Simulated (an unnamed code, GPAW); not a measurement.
**A 8-layer slab of Al(100): converging a work function**

How do cutoff, mesh, smearing and the dipole layer change the work function of a 8-layer slab of Al(100)?

Method: unnamed-code plane waves; slab in vacuum with a dipole correction, relaxation, in the first sound run; inputs show where later runs differ, in GPAW 26.7.0 and the unnamed code.

### Step 1. The starting structure

The cell holds 8 atoms: 8 Al. Its edges and angles: a = 2.864 Å, b = 2.864 Å, c = 32.175 Å, α = 90.0°, β = 90.0°, γ = 90.0°. Vacuum lies along c.

### Step 2. Relaxation

Forces are removed first; all later runs use this geometry. The lowest 4 atoms are held at bulk positions and keep their forces.

Input file input.yaml:

```yaml
crystal:
  lattice:
    - [2.8637824638, 0.0, 0.0]
    - [0.0, 2.8637824638, 0.0]
    - [0.0, 0.0, 32.175]
  atoms:
    - { symbol: Al, position: [0.5, 0.5, 0.2797202797] }
    - { symbol: Al, position: [0.0, 0.0, 0.3426573427] }
    - { symbol: Al, position: [0.5, 0.5, 0.4055944056] }
    - { symbol: Al, position: [0.0, 0.0, 0.4685314685] }
    - { symbol: Al, position: [0.5, 0.5, 0.5314685315] }
    - { symbol: Al, position: [0.0, 0.0, 0.5944055944] }
    - { symbol: Al, position: [0.5, 0.5, 0.6573426573] }
    - { symbol: Al, position: [0.0, 0.0, 0.7202797203] }
kpoints:
  mp_grid: { grid: [11, 11, 1] }
hamiltonian:
  xc: pbe
scf:
  occupations: { method: fermi_dirac, width: 0.1 }
efield:
  axis: 3
  dipole_correction: true
  ramp_width: 0.05
relax:
  f_tol: 0.02
  max_steps: 60
  constraints: [{ sites: [0, 1, 2, 3] }]
output:
  write_potential: true
  write_density: true
  volumetric_format: npy
```

On the command line:

```
dft run input.yaml --threads 4 --pin off --max-ram 8192MiB --backend cpu --events-out ev --progress --plain --runs-dir out
```

Numbers of over 12 decimals in the logs are rounded to 6 here.

The log of the run:

```text
Engine: dft, x86_64-unknown-linux-gnu
Pseudopotentials: kind: paw
Pseudopotential: Al, paw, valence charge 3, recommended cutoff 420 eV (normal), Al.paw
Functional definition: PBE
  parameter kappa = 0.804
  parameter beta = 0.066725
  exchange = pbe_x(kappa = kappa, mu = beta*pi^2/3)
  correlation = pbe_c(beta = beta)
Crystal: 8 atoms, lattice volume = 263.875 Å³
Basis set: ecut = 420 eV, 5167 PW (Γ), exchange–correlation on 40×40×432 points (8 copies of the dense FFT grid, shifted against one another)
Bands: 20, of which v1, the nominal top of the filled ones, is band 12 counted from 1 (11 counted from 0)
Symmetry: 8 space group operations
k-points: 21 of 121
Non-local potential: Al, projectors of the file, l = 0: 2, l = 1: 2, l = 2: 1
PAW form: soft (Blöchl's): semilocal exchange-correlation on the pseudo side does not see the compensation charge
PAW one-centre angular grid: Al, 110 points (default); XC on 64 Gauss nodes
Initial density: superposition of atomic densities (neutral atoms: chi_scale 0, normalization atom), corrected by the library's trained network
Initial wavefunctions: pseudopotential atomic-orbital guess
Functional: x = pbe(κ = 0.804, μ = 0.219515), c = pbe(β = 0.066725)
SCF iter   1: F=—  HF=-4299.139803 eV  |F-HF|=—  |Δ(HF+E_count)|=         —  Δρ=1.83e-3  dr2=3.71e-1  ethr=1.77e-3  p=0.000 e·Å  D=4.75e-14 V/Å  ΔV_dip=-0.00 eV  dr2_dipole=1.47e-6  V_vac-E_F(+/−)=4.04/4.04 eV  ⟨swp⟩=8.9  Hψ=2974  notcnv=0
efield: sawtooth ramp at fractional position 0.9750 (placed from the atoms, in the widest stretch of the axis that holds none; the zero of the levels goes with the place), width 0.0500; the density the first Hamiltonian is built on has a dipole p = 0.000 e·Å; the dipole correction subtracts the counter field D = 4.75e-14 V/Å, which shifts the + side's vacuum level by -0.00 eV against the − side's; the planar-averaged density in the ramp window peaks in size at 9.0e-6 e/Å³
preconditioner: auto → LDOS  [metal: Δε(μ)=0.038 eV  Ē_g=6.593 eV  σ=0.100 eV  W_gap=0.09  n_scr=18 (ndim 8)  ℏωp=11.2 eV  f_vac=0.415  D(μ)=3.25/eV (n_scr^D=14)  β→1.0]
SCF iter   2: F=—  HF=-4299.126751 eV  |F-HF|=—  |Δ(HF+E_count)|=   1.31e-2  Δρ=6.08e-4  dr2=5.13e-3  ethr=1.55e-3  p=0.000 e·Å  D=1.55e-5 V/Å  ΔV_dip=-0.00 eV  dr2_dipole=1.82e-6  V_vac-E_F(+/−)=4.22/4.22 eV  ⟨swp⟩=1.4  Hψ=611  notcnv=0  defer=4
SCF iter   3: F=—  HF=-4299.127150 eV  |F-HF|=—  |Δ(HF+E_count)|=   4.00e-4  Δρ=9.28e-5  dr2=1.74e-4  ethr=2.14e-5  p=0.000 e·Å  D=6.03e-6 V/Å  ΔV_dip=-0.00 eV  dr2_dipole=2.89e-8  V_vac-E_F(+/−)=4.22/4.22 eV  ⟨swp⟩=2.5  Hψ=647  notcnv=0  defer=4
iter 4 did not close the SCF: its close was put off for the readings that it lacked (scf_convergence_deferred on its scf_iter line)
SCF iter   4: F=-4299.127149 eV  HF=-4299.127148 eV  |F-HF|=1.09e-6  |Δ(HF+E_count)|=   2.37e-6  Δρ=2.86e-5  dr2=3.57e-6  ethr=7.25e-7  p=0.000 e·Å  D=1.03e-6 V/Å  ΔV_dip=-0.00 eV  dr2_dipole=1.64e-9  V_vac-E_F(+/−)=4.21/4.21 eV  ⟨swp⟩=2.3  Hψ=637  notcnv=0  defer=4
iter 5 did not close the SCF: its close was put off for the readings that it lacked (scf_convergence_deferred on its scf_iter line)
SCF iter   5: F=-4299.127150 eV  HF=-4299.127150 eV  |F-HF|=1.19e-7  |Δ(HF+E_count)|=   2.42e-6  Δρ=6.94e-6  dr2=6.20e-7  ethr=1.49e-8  p=0.000 e·Å  D=5.46e-7 V/Å  ΔV_dip=-0.00 eV  dr2_dipole=2.08e-11  V_vac-E_F(+/−)=4.21/4.21 eV  ⟨swp⟩=2.5  Hψ=727  notcnv=0  defer=4
SCF iter   6: F=-4299.127151 eV  HF=-4299.127151 eV  |F-HF|=1.19e-8  |Δ(HF+E_count)|=   1.91e-7  Δρ=1.81e-6  dr2=2.78e-8  ethr=2.58e-9  p=0.000 e·Å  D=4.21e-8 V/Å  ΔV_dip=-0.00 eV  dr2_dipole=3.52e-13  V_vac-E_F(+/−)=4.21/4.21 eV  ⟨swp⟩=9.0  Hψ=3283  notcnv=0
SCF 1 converged in 6 iterations: F = -4299.127151 eV  dr2 = 2.78e-8
  greatest PAW one-centre occupation: 0.478 electrons in one spin orbital (limit 2), on the Al atom at site 7 (counted from 0), in its partial waves of l = 0
relax step   1: F+E_penalty+E_count = -4299.12715055 eV  Δ(F+E_penalty+E_count) = +0.000e0 eV  max|allowed force component| = 1.654e-1 eV/Å  Δτ_max = 0.0000 Å  (6 SCF iters, dr2 threshold 1.00e-5 eV, accepted)
Initial density: handed on by an earlier stage of this run
Initial wavefunctions: those handed on with the density
iter 1 solved again at ethr=2.58e-4 eV; its pass at ethr=3.10e-3 eV (dr2=6.18e-2 eV) is discarded
SCF iter   1: F=—  HF=-4299.133668 eV  |F-HF|=—  |Δ(HF+E_count)|=         —  Δρ=1.28e-3  dr2=5.75e-2  ethr=2.58e-4  p=0.000 e·Å  D=4.18e-8 V/Å  ΔV_dip=-0.00 eV  dr2_dipole=1.30e-2  V_vac-E_F(+/−)=4.22/4.22 eV  ⟨swp⟩=1.2  Hψ=1868  notcnv=0  defer=8
efield: sawtooth ramp at fractional position 0.9750 (handed on by an earlier solve), width 0.0500; the density the first Hamiltonian is built on has a dipole p = 0.000 e·Å; the dipole correction subtracts the counter field D = 4.18e-8 V/Å, which shifts the + side's vacuum level by -0.00 eV against the − side's; the planar-averaged density in the ramp window peaks in size at 1.5e-7 e/Å³
preconditioner: auto → LDOS  [metal: Δε(μ)=0.067 eV  Ē_g=6.608 eV  σ=0.100 eV  W_gap=0.16  n_scr=18 (ndim 8)  ℏωp=11.2 eV  f_vac=0.415  D(μ)=3.05/eV (n_scr^D=14)  β→1.0]
SCF iter   2: F=—  HF=-4299.130288 eV  |F-HF|=—  |Δ(HF+E_count)|=   3.38e-3  Δρ=3.71e-4  dr2=9.19e-4  ethr=2.40e-4  p=0.000 e·Å  D=7.65e-5 V/Å  ΔV_dip=-0.00 eV  dr2_dipole=6.92e-5  V_vac-E_F(+/−)=4.21/4.21 eV  ⟨swp⟩=2.0  Hψ=526  notcnv=0  defer=8
SCF iter   3: F=—  HF=-4299.130501 eV  |F-HF|=—  |Δ(HF+E_count)|=   2.13e-4  Δρ=1.23e-4  dr2=1.37e-4  ethr=3.83e-6  p=0.000 e·Å  D=1.59e-4 V/Å  ΔV_dip=-0.01 eV  dr2_dipole=3.60e-6  V_vac-E_F(+/−)=4.21/4.21 eV  ⟨swp⟩=2.4  Hψ=764  notcnv=0  defer=8
SCF iter   4: F=—  HF=-4299.130483 eV  |F-HF|=—  |Δ(HF+E_count)|=   1.77e-5  Δρ=2.11e-5  dr2=3.57e-6  ethr=5.70e-7  p=0.000 e·Å  D=1.37e-4 V/Å  ΔV_dip=-0.00 eV  dr2_dipole=9.76e-9  V_vac-E_F(+/−)=4.21/4.21 eV  ⟨swp⟩=1.8  Hψ=565  notcnv=0  defer=8
SCF iter   5: F=-4299.130485 eV  HF=-4299.130484 eV  |F-HF|=1.04e-7  |Δ(HF+E_count)|=   1.16e-6  Δρ=3.26e-6  dr2=7.24e-8  ethr=7.12e-9  p=0.000 e·Å  D=1.24e-4 V/Å  ΔV_dip=-0.00 eV  dr2_dipole=4.78e-9  V_vac-E_F(+/−)=4.21/4.21 eV  ⟨swp⟩=11.6  Hψ=3318  notcnv=0
SCF 2 converged in 5 iterations: F = -4299.130485 eV  dr2 = 7.24e-8
  Residual-converged pass: ⟨swp⟩=1.0  Hψ=504  notcnv=0  max |occ|·‖R‖ = 7.0e-9 eV (tolerance 1.0e-8 eV)  dr2=7.24e-8  dr2_onsite=5.94e-10  max |Δocc| = 5.5e-11
relax step   2: F+E_penalty+E_count = -4299.13048459 eV  Δ(F+E_penalty+E_count) = -3.334e-3 eV  max|allowed force component| = 6.938e-2 eV/Å  Δτ_max = 0.0664 Å  (5 SCF iters, dr2 threshold 1.71e-6 eV, accepted)
SCF iter   1: F=—  HF=-4299.130800 eV  |F-HF|=—  |Δ(HF+E_count)|=         —  Δρ=2.53e-4  dr2=2.62e-3  ethr=7.95e-5  p=0.000 e·Å  D=1.24e-4 V/Å  ΔV_dip=-0.00 eV  dr2_dipole=6.55e-4  V_vac-E_F(+/−)=4.21/4.21 eV  ⟨swp⟩=2.1  Hψ=1120  notcnv=0  defer=9
efield: sawtooth ramp at fractional position 0.9750 (handed on by an earlier solve), width 0.0500; the density the first Hamiltonian is built on has a dipole p = 0.000 e·Å; the dipole correction subtracts the counter field D = 1.24e-4 V/Å, which shifts the + side's vacuum level by -0.00 eV against the − side's; the planar-averaged density in the ramp window peaks in size at 1.7e-7 e/Å³
preconditioner: auto → LDOS  [metal: Δε(μ)=0.008 eV  Ē_g=6.605 eV  σ=0.100 eV  W_gap=0.02  n_scr=18 (ndim 8)  ℏωp=11.2 eV  f_vac=0.414  D(μ)=3.11/eV (n_scr^D=14)  β→1.0]
SCF iter   2: F=—  HF=-4299.130657 eV  |F-HF|=—  |Δ(HF+E_count)|=   1.43e-4  Δρ=8.50e-5  dr2=5.33e-5  ethr=1.09e-5  p=0.000 e·Å  D=7.25e-5 V/Å  ΔV_dip=-0.00 eV  dr2_dipole=3.32e-6  V_vac-E_F(+/−)=4.21/4.21 eV  ⟨swp⟩=1.2  Hψ=624  notcnv=0  defer=9
SCF iter   3: F=—  HF=-4299.131059 eV  |F-HF|=—  |Δ(HF+E_count)|=   4.02e-4  Δρ=2.32e-5  dr2=6.82e-6  ethr=2.22e-7  p=0.000 e·Å  D=5.20e-5 V/Å  ΔV_dip=-0.00 eV  dr2_dipole=5.97e-7  V_vac-E_F(+/−)=4.21/4.21 eV  ⟨swp⟩=2.6  Hψ=798  notcnv=0  defer=9
SCF iter   4: F=—  HF=-4299.131059 eV  |F-HF|=—  |Δ(HF+E_count)|=   9.44e-8  Δρ=6.19e-6  dr2=6.59e-7  ethr=2.84e-8  p=0.000 e·Å  D=5.05e-5 V/Å  ΔV_dip=-0.00 eV  dr2_dipole=4.43e-8  V_vac-E_F(+/−)=4.21/4.21 eV  ⟨swp⟩=1.6  Hψ=507  notcnv=0  defer=9
SCF iter   5: F=-4299.131059 eV  HF=-4299.131059 eV  |F-HF|=6.54e-9  |Δ(HF+E_count)|=   1.19e-7  Δρ=8.60e-7  dr2=1.08e-8  ethr=4.17e-10  p=0.000 e·Å  D=5.08e-5 V/Å  ΔV_dip=-0.00 eV  dr2_dipole=7.26e-10  V_vac-E_F(+/−)=4.21/4.21 eV  ⟨swp⟩=10.5  Hψ=2989  notcnv=0
SCF 3 converged in 5 iterations: F = -4299.131059 eV  dr2 = 1.08e-8
relax step   3: F+E_penalty+E_count = -4299.13105895 eV  Δ(F+E_penalty+E_count) = -5.744e-4 eV  max|allowed force component| = 8.068e-3 eV/Å  Δτ_max = 0.0151 Å  (5 SCF iters, accepted)
NSCF: frozen V_eff on 21 k-points
the band table was solved once a step of the walk had ended and its energy, with any forces and stress, was formed, with the checks that follow a solve (3583 applications of the Hamiltonian). They found nothing against the state; the energy, forces and stress were not computed again (output.eigenvalues in the input reference)
WARN: The output density's exchange-correlation potential varies sharply where the density is thin. Do not read a vacuum level from v_tot or v_xc, or from such a field of the output density. On a cell that repeats whose density bears no net charge and no dipole along the vacuum's axis use v_es (v_loc + v_h of the components); under efield.dipole_correction with no amplitude use v_es + v_field, which holds any externa [...]
SCF converged after 5 iterations
Free energy (F): -4299.131059 eV
Harris-Foulkes:  -4299.131059 eV  (|F-HF|=6.54e-9)
Internal energy: -4299.027412 eV  (E = F + TS)
E sigma→0 (E₀):  -4299.079235 eV
Entropy (-TS):   -0.103647 eV (-12.956 meV/atom)
Fermi energy:    1.929940 eV
Dipole field:    D = 0.000019 V/Å  (p = 0.000028 e·Å, saw-weighted, corrected)
Work function:   Φ+ = 4.2090 eV   Φ− = 4.2096 eV
Levels:          The Fermi level and band energies are counted from a zero that moves with the ramp; work functions are not
--- Per-component energies (eV) ---
  E_band       = -56.301294
  E_kinetic    = 176.864791
  E_local      = -8386.450925  (includes V_loc(G=0)·N_el)
  E_nonlocal   = 83.326916
  E_hartree    = 4163.358224
  E_xc         = -314.867918
  E_vxc        = -227.609848  (∫ρ·V_xc dr)
  E_paw        = -3738.509875  (= ΣΔE_a)
  E_vpaw       = -29.152876  (= ΣTr[D̂ρ^β])
  E_aug_tail   = -0.000018  (compensation charges beyond the density's cutoff)
  E_efield     = 0.000000  (sawtooth field / dipole correction)
  E_vefield    = 0.000011  (∫n·V_field dr)
  E_ewald      = 3717.251392
  E_smearing   = -0.103647  (= −TS)
  E_closure    = -0.000000  (closes the sum)
  Σ components = -4299.131059   (vs F -4299.131059, Δ=0.00e0)
--- Forces (eV/Å), atoms counted from 1 ---
  atom   1  Al    -0.00000000    -0.00000000    -0.00752427
  atom   2  Al     0.00000000     0.00000000     0.02894737
  atom   3  Al    -0.00000000    -0.00000000    -0.04951376
  atom   4  Al     0.00000000    -0.00000000     0.01805419
  atom   5  Al     0.00000000     0.00000000     0.00806804
  atom   6  Al     0.00000000    -0.00000000     0.00676592
  atom   7  Al    -0.00000000     0.00000000    -0.00470433
  atom   8  Al    -0.00000000    -0.00000000    -0.00008389
  max |Σ_I F_I| component: 9.27e-6 eV/Å
--- Band table (eV; the first three rows and the last of 21) ---
  k-point 0: bands = [... 8 lower, -0.3938, 2.0036, 3.7655, 5.1855, 5.8701, 6.6297, 6.6587, 7.1908, ... 4 higher]
  k-point 1: bands = [... 8 lower, -0.2562, 2.1402, 3.8953, 4.9649, 5.3187, 5.3738, 5.9239, 6.0232, ... 4 higher]
  k-point 2: bands = [... 8 lower, 0.1562, 2.3027, 2.7393, 2.8467, 3.4304, 4.2342, 4.4209, 5.2937, ... 4 higher]
  k-point 20: bands = [... 8 lower, 0.8043, 0.9390, 1.0242, 1.4514, 1.4723, 1.8877, 1.9346, 2.2283, ... 4 higher]
--- Relaxed structure (3 steps of the walk, 3 accepted, 0 SCFs on fresh bases) ---
  F+E_penalty+E_count = -4299.13105895 eV   max|allowed force component| = 8.068e-3 eV/Å
  atoms:
    - { symbol: Al, position: [0.5, 0.5, 0.279720] }
    - { symbol: Al, position: [0.0, 0.0, 0.342657] }
    - { symbol: Al, position: [0.5, 0.5, 0.405594] }
    - { symbol: Al, position: [0.0, 0.0, 0.468531] }
    - { symbol: Al, position: [0.5, 0.5, 0.529873] }
    - { symbol: Al, position: [-2.7878050811108394e-18, 0.0, 0.593128] }
    - { symbol: Al, position: [0.5, 0.5, 0.655843] }
    - { symbol: Al, position: [-2.9920243245359187e-18, 0.0, 0.718909] }
```

The job ended after 2.3 s (4 threads of AMD EPYC 9R45 (Zen 5), shared host; peak memory 0.58 GiB).

The steps of the relaxation:

```
step  energy less that of the first step (eV)  largest force component (eV/Å)
   1                                   0.0000                          0.1654
   2                                  -0.0033                          0.0694
   3                                  -0.0039                          0.0081
```

The run keeps the 8 symmetry operations that it works with, so distortions that break them were not tested.

The atoms that moved most (Å):

| atom | dx | dy | dz | length |
| --- | --- | --- | --- | --- |
| Al5 | 0.000 | 0.000 | -0.051 | 0.051 |
| Al7 | 0.000 | 0.000 | -0.048 | 0.048 |
| Al8 | 0.000 | 0.000 | -0.044 | 0.044 |
| Al6 | 0.000 | 0.000 | -0.041 | 0.041 |

The relaxed structure:

```
Al
1.0
     2.86378    0.00000    0.00000
     0.00000    2.86378    0.00000
     0.00000    0.00000   32.17500
Al
8
Direct
  0.50000 0.50000 0.27972
  0.00000 0.00000 0.34266
  0.50000 0.50000 0.40559
  0.00000 0.00000 0.46853
  0.50000 0.50000 0.52987
  0.00000 0.00000 0.59313
  0.50000 0.50000 0.65584
  0.00000 0.00000 0.71891
```

Numbers from this step:

| Property | Result |
| --- | --- |
| free energy | -4299.1311 eV |
| smearing term TS | 0.1036 eV |
| symmetry operations | 8 |
| upper work function | 4.209 eV |
| lower work function | 4.210 eV |
| dipole along the normal | 2.81e-5 e·Å |
| dipole field | 1.93e-5 V/Å |
| vacuum level above | 6.139 eV |
| vacuum level below | 6.140 eV |

The electrostatic potential energy of an electron (with the applied field's), less the Fermi level, planar mean oscillates, so the rows of the table below give means over windows of 2.01 Å about each position, cut where the curve ends. Its maxima inside the range that stand out by 2 % of the span (Å: eV): 10.0: -2.08, 12.1: -2.07, 14.0: -2.17, 16.1: -2.42, 18.0: -2.05, 20.1: -2.11, 22.0: -2.14. Its minima: 9.1: -5.89, 11.0: -6.06, 13.1: -6.10, 15.0: -6.13, 17.0: -6.12, 19.1: -6.10, 21.2: -6.06, 23.1: -5.89.

Table of electrostatic potential energy of an electron (with the applied field's), less the Fermi level, planar mean by z; means over each step:

| z (Å) | electrostatic potential energy of an electron (with the applied field's), less the Fermi level, planar mean (eV) |
| --- | --- |
| 1.00 | 4.21 |
| 3.01 | 4.21 |
| 5.02 | 4.21 |
| 7.03 | 3.37 |
| 9.04 | -4.27 |
| 11.05 | -4.64 |
| 13.06 | -4.67 |
| 15.07 | -4.73 |
| 17.08 | -4.71 |
| 19.09 | -4.66 |
| 21.10 | -4.65 |
| 23.11 | -4.22 |
| 25.12 | 3.42 |
| 27.13 | 4.20 |
| 29.14 | 4.21 |
| 31.15 | 4.21 |

The valence density, planar mean oscillates, so the rows of the table below give means over windows of 1.94 Å about each position, cut where the curve ends. Its maxima inside the range that stand out by 2 % of the span (Å: e/Å³): 10.1: 0.194, 12.1: 0.197, 14.0: 0.197, 16.1: 0.206, 18.0: 0.196, 20.1: 0.198, 22.0: 0.194. Its minima: 11.0: 0.164, 13.1: 0.163, 15.0: 0.163, 17.1: 0.163, 19.1: 0.163, 21.0: 0.164.

Valence density, planar mean against z; means over each step:

| z (Å) | valence density, planar mean (e/Å³) |
| --- | --- |
| 2.91 | 6.6e-7 |
| 4.85 | 1.1e-4 |
| 6.79 | 0.0143 |
| 8.73 | 0.143 |
| 10.67 | 0.180 |
| 12.61 | 0.180 |
| 14.55 | 0.181 |
| 16.49 | 0.185 |
| 18.43 | 0.180 |
| 20.37 | 0.182 |
| 22.31 | 0.180 |
| 24.25 | 0.0807 |
| 26.19 | 0.00187 |
| 28.13 | 1.2e-5 |

The relaxation lowered the energy of the cell by 0.00391 eV.

[end of part 1 of 3]

[Logs are printed without paths, hosts, clocks, repeated set-up lines and the standing remarks that a program may print on its own settings, such as how far it seeks lower states.]

[Hosts, paths, dates, database ids (printed as entryN), source tags and the programs' standing remarks are cut or masked in the printed files.]
